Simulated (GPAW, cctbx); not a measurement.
## What do these deviations say about the bonding?

MgS, Fm-3m (no. 225), a = 5.2270 Å, b = 5.2270 Å, c = 5.2270 Å, α = 90.00°, β = 90.00°, γ = 90.00°.

```csv
atom,mult.,x,y,z
S1,4,1/2,0,0
Mg1,4,0,0,0
```

The structure was built from the rock-salt structure type, with a starting volume within about 10 % of a database entry's, and then relaxed; it need not be the stable form.

Absolute values of the static structure factors of the conventional cell from DFT (PBE, GPAW) against free spherical atoms, in electrons:

```
hkl  d (Å)  free atoms  crystal
111  3.018       11.43    12.53
020  2.614       80.88    81.20
022  1.848       69.35    69.07
131  1.576        6.39     6.00
222  1.509       62.52    62.21
040  1.307       57.62    57.79
133  1.199        6.91     6.78
042  1.169       53.73    53.75
242  1.067       50.46    50.45
333  1.006        7.90     7.91
```

**Question.** Which way does charge move, and which reflections show it best?

Project each element's phase sum on the total phase. |F| rises if density moves to atoms that scatter in phase and falls if it moves to atoms that scatter against it; the rule is for low angles, since changes of shape take over beyond. Where all elements are in phase the terms compete, and the compactness of the donor's and the acceptor's density matters too.

| hkl | S in phase | Mg in phase | change (e) | (%) |
| --- | --- | --- | --- | --- |
| 111 | +4.0 | -4.0 | +1.10 | +9.6 |
| 020 | +4.0 | +4.0 | +0.33 | +0.4 |
| 022 | +4.0 | +4.0 | -0.28 | -0.4 |
| 131 | +4.0 | -4.0 | -0.40 | -6.2 |
| 222 | +4.0 | +4.0 | -0.31 | -0.5 |
| 040 | +4.0 | +4.0 | +0.17 | +0.3 |
| 133 | +4.0 | -4.0 | -0.13 | -1.9 |
| 042 | +4.0 | +4.0 | +0.03 | +0.1 |

Low-angle reflections that set elements apart and change by more than 0.05 e: 111. The sign fits a gain of density on S and a loss on Mg. The best witness is 111, +9.6 %, where S enters with +4.0. The real-space density agrees: Voronoi charges S -0.37, Mg +0.37 e. The shortest bond, S–Mg, has Δρ = +0.04 e/Å³ at its midpoint, low for a shared bond; with the charge transfer this is a polar contact.

Measured cost of the runs behind these results (MgS), on shared hosts:

| program | run | level | atoms | k-mesh | cutoff | hardware | wall time |
| --- | --- | --- | --- | --- | --- | --- | --- |
| GPAW | relaxation | PBE | 2 | 5×5×5 | 570 eV | 4 MPI ranks of Intel Xeon Platinum 8488C (Sapphire Rapids) | 6.4 s |
| GPAW | SCF and density | PBE | 2 | 6×6×6 | 450 eV | 4 MPI ranks of Intel Xeon Platinum 8488C (Sapphire Rapids) | 4.7 s |
| cctbx | structure factors | – | – | – | – | 1 thread of Intel Xeon Platinum 8488C (Sapphire Rapids) | 0.23 s |

Each time is that of one step. Some steps read the files of earlier runs, which need not all be listed here.

[Outputs are excerpts: Python notices, other lines and further rows are left out; steps that failed or that the build refused (PBEsol, TPSS) are not shown.]

[Logs are printed without paths, hosts, clocks, repeated set-up lines and the standing remarks that a program may print on its own settings, such as how far it seeks lower states.]
